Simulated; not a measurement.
# Bi monolayer: modes against biaxial strain in the plane of the sheet, part 3 of 3

Wanted: the shifts of the zone-centre modes of Bi monolayer with strain.

DFT PBE, scalar-relativistic, plane waves, PAW; PAW set soft_1.

So far, highest optical mode at the zone centre (no LO-TO term) (cm⁻¹): step 4 (modes at rest) 140; step 6 (strain 5 %) 131.

### Step 7. A member of the series: biaxial strain of -3 % in the plane of the sheet

The cell takes a biaxial strain of -3 % in the plane of the sheet. The cell is held, and the atoms relax in it.

input.yaml

```yaml
crystal:
  lattice:
    - [4.2108282917, 0.0, 0.0]
    - [-2.1054141458, 3.6466842716, 0.0]
    - [0.0, 0.0, 27.26]
  atoms:
    - { symbol: Bi, position: [0.3333333333, 0.6666666667, 0.3991432151] }
    - { symbol: Bi, position: [0.6666666667, 0.3333333333, 0.3345325002] }
  periodic: [true, true, false]
kpoints:
  mp_grid: { grid: [9, 9, 1] }
hamiltonian:
  xc: pbe
  pseudopotentials: { kind: paw, paw: { folder: soft_1 } }
scf:
  occupations: { method: gaussian, width: 0.02 }
output:
  forces: true
  stress: true
  eigenvalues: true
relax:
  adjacent_minimum: "off"
  f_tol: 0.001
  max_steps: 60
```

The run is started by

```sh
$ dft run input.yaml --threads 4 --pin off --max-ram 16384MiB --backend cpu --events-out ev --progress --plain --runs-dir out
```

Numbers of over 12 decimals in the logs are rounded to 6 here.

The program printed:

```text
[...]
Crystal: 2 atoms, lattice volume = 418.593 Å³
Basis set: ecut = 420 eV, 8101 PW (Γ), exchange–correlation on 60×60×384 points (8 copies of the dense FFT grid, shifted against one another)
Bands: 19, of which v1, the nominal top of the filled ones, is band 15 counted from 1 (14 counted from 0)
Symmetry: 12 space group operations
[...]
--- Relaxed structure (5 steps of the walk, 3 accepted, 0 SCFs on fresh bases) ---
  F+E_penalty+E_count = -24798.21911210 eV   max|allowed force component| = 6.940e-5 eV/Å
  cell:  # Å, volume = 418.5926 Å³
    - [4.210828, -2.8867688934627936e-11, 0.0]
    - [-2.105414, 3.646684, 0.0]
    - [0.0, 0.0, 27.26]
  atoms:
    - { symbol: Bi, position: [0.333333, 0.666667, 0.399473] }
    - { symbol: Bi, position: [0.666667, 0.333333, 0.334202] }
[key lines of the parts left out:]
SCF converged after 4 iterations
Free energy (F): -24798.219112 eV
Fermi energy:    -3.521347 eV
P = ½ c Tr σ = 1.0372 N/m
```

Run time: 7.1 s. Hardware: 4 threads of Arm Neoverse V2, shared host; peak memory 0.65 GiB; 26 s of CPU time.

Step by step:

```tsv
step	energy less that of the first step (eV)	largest force component (eV/Å)
1	0.0000	0.1460
2	0.0024	0.2395
3	-0.0013	0.0049
4	-0.0013	0.0078
5	-0.0013	0.0001
```

Relaxation steps 2, 4 were tried and not accepted.

Forces are held to the 12 operations that the run works with; a distortion that breaks them can't arise in this run.

The relaxed structure:

```xyz
2
Lattice="4.2108 0.0000 0.0000 -2.1054 3.6467 0.0000 0.0000 0.0000 27.2600" Properties=species:S:1:pos:R:3
Bi    0.0000    2.4311   10.8896
Bi    2.1054    1.2156    9.1104
```

This step gave:

```yaml
gap_on_the_k_mesh: 0.5727 eV
area_per_atom: 7.678 Å²
```

The largest force component left is 0.069 meV/Å.

### Step 8. Modes of this member: biaxial strain of -3 % in the plane of the sheet

The zone-centre modes follow for biaxial strain of -3 % in the plane of the sheet.

input.yaml, the sections that differ from step 7:

```yaml
crystal:
  lattice:
    - [4.2108282917, 0.0, 0.0]
    - [-2.1054141458, 3.6466842716, 0.0]
    - [0.0, 0.0, 27.26]
  atoms:
    - { symbol: Bi, position: [0.3333333333, 0.6666666667, 0.3994733287] }
    - { symbol: Bi, position: [0.6666666667, 0.3333333333, 0.3342023866] }
  periodic: [true, true, false]
scf:
  occupations: { method: fixed }
output:
  eigenvalues: true
phonons:
  method: dfpt
# kpoints, hamiltonian: as in step 7
# relax: removed
```

The program printed:

```text
[...]
Crystal: 2 atoms, lattice volume = 418.593 Å³
Basis set: ecut = 420 eV, 8101 PW (Γ), exchange–correlation on 60×60×384 points (8 copies of the dense FFT grid, shifted against one another)
Bands: 19, of which v1, the nominal top of the filled ones, is band 15 counted from 1 (14 counted from 0)
Symmetry: 12 space group operations
[...]
k-point 24: bands = [... 11 lower, -13.2959, -6.7875, -6.6595, -5.2935, -2.1190, -2.1133, -0.7403, 1.0714]
  ° read free of the cell's end (the report's vacuum.weakly_bound_levels)
[...]
ASR residual: 1.499e-4 → 0.000e0 eV/Å²; symmetrization residual: 8.101e-6 eV/Å²
[...]
ASR residual per site (eV/Å²): 1.50e-4 1.50e-4
  Γ frequencies (cm⁻¹): 0.00 0.00 0.00 114.33 114.33 144.56
[...]
[key lines of the parts left out:]
SCF converged after 9 iterations
Free energy (F): -24798.219112 eV
Fermi energy:    -3.807958 eV
```

Run time: 23 s. Hardware: 4 threads; peak memory 1.2 GiB; 87 s of CPU time.

Numbers from this step:

```yaml
sum_rule_residual_before_enforcement: 1.50e-4 eV/Å²
highest_optical_mode_at_the_zone_centre_no_lo_to_term: 144.6 cm⁻¹
lowest_optical_zone_centre_mode: 114.3 cm⁻¹
```

Patterns of degenerate modes are one choice out of their space. Modes at Γ:

```tsv
mode	frequency (cm⁻¹)	symmetry
1	0.0	acoustic
2	0.0	acoustic
3	0.0	acoustic
4	114.3	Eg
5	114.3	Eg
6	144.6	A1g
```

The lowest optical mode is real, 114 cm⁻¹, and the highest lies at 144.6 cm⁻¹.

For the highest optical mode at the zone centre (no LO-TO term), step 4 gave 140 cm⁻¹; this run, with strain -3 %, gives 145 cm⁻¹ (+4 %).

### Step 9. The series together

The members are set side by side, also those not shown above.

Energies are extrapolated to zero smearing, and E0 is that at rest; the cell is clamped and the atoms are relaxed. State of the crystal along the series:

```tsv
strain (%)	E - E0 (meV/atom)	gap on mesh (eV)
-3	14.92	0.5727
-2	6.5	0.5753
-1	1.595	0.5745
0	0	0.5713
1	1.531	0.5665
2	6.013	0.5606
3	13.29	0.5541
4	23.2	0.5474
5	35.62	0.5406
```

Optical modes are counted from below at rest and tracked from member to member by their patterns, and modes that stay within 0.3 cm⁻¹ of each other stand once; labels, where given, are those at rest; the cell is clamped and the atoms are relaxed. Optical modes along the series:

```tsv
strain (%)	optical mode 1 Eg (cm⁻¹)	optical mode 2 A1g (cm⁻¹)
-3	114.3	144.6
-2	113.6	142.9
-1	112.7	141.3
0	111.8	139.7
1	110.7	138
2	109.5	136.3
3	108.2	134.6
4	106.7	132.9
5	105.2	131.2
```

Value and slope at zero strain of a cubic (a lower polynomial where under five rows exist) through the rows within 2 % of rest. Slopes at rest:

```tsv
mode	frequency (cm⁻¹)	shift per percent of strain (cm⁻¹)
optical mode 1 Eg	111.7	-1.03
optical mode 2 A1g	139.6	-1.67
```

### Step 10. What came out

```
members                                                          : 9
highest optical mode at the zone centre (no LO-TO term), at rest : 139.7 cm⁻¹
optical mode 1 Eg, shift per percent                             : -1.03 cm⁻¹
optical mode 2 A1g, shift per percent                            : -1.67 cm⁻¹
```

In words: The fastest shift in the table of slopes is -1.7 cm⁻¹ for each percent (optical mode 2 A1g). These are harmonic frequencies at zero temperature: anharmonic shifts, linewidths and thermal expansion are left out. Spin-orbit coupling is left out, which can matter for the heavy elements here. The starting cell was built on a prototype and not taken from a measurement. Only the zone centre was solved, so an instability at another wavevector cannot show here. In a sheet the LO-TO splitting vanishes at the zone centre, so no such term is missing here.

[Logs are printed without paths, hosts, clocks, repeated set-up lines and the standing remarks that a program may print on its own settings, such as how far it seeks lower states.]

[Hosts, paths, dates, database ids (printed as entryN), source tags and the programs' standing remarks are cut or masked in the printed files.]
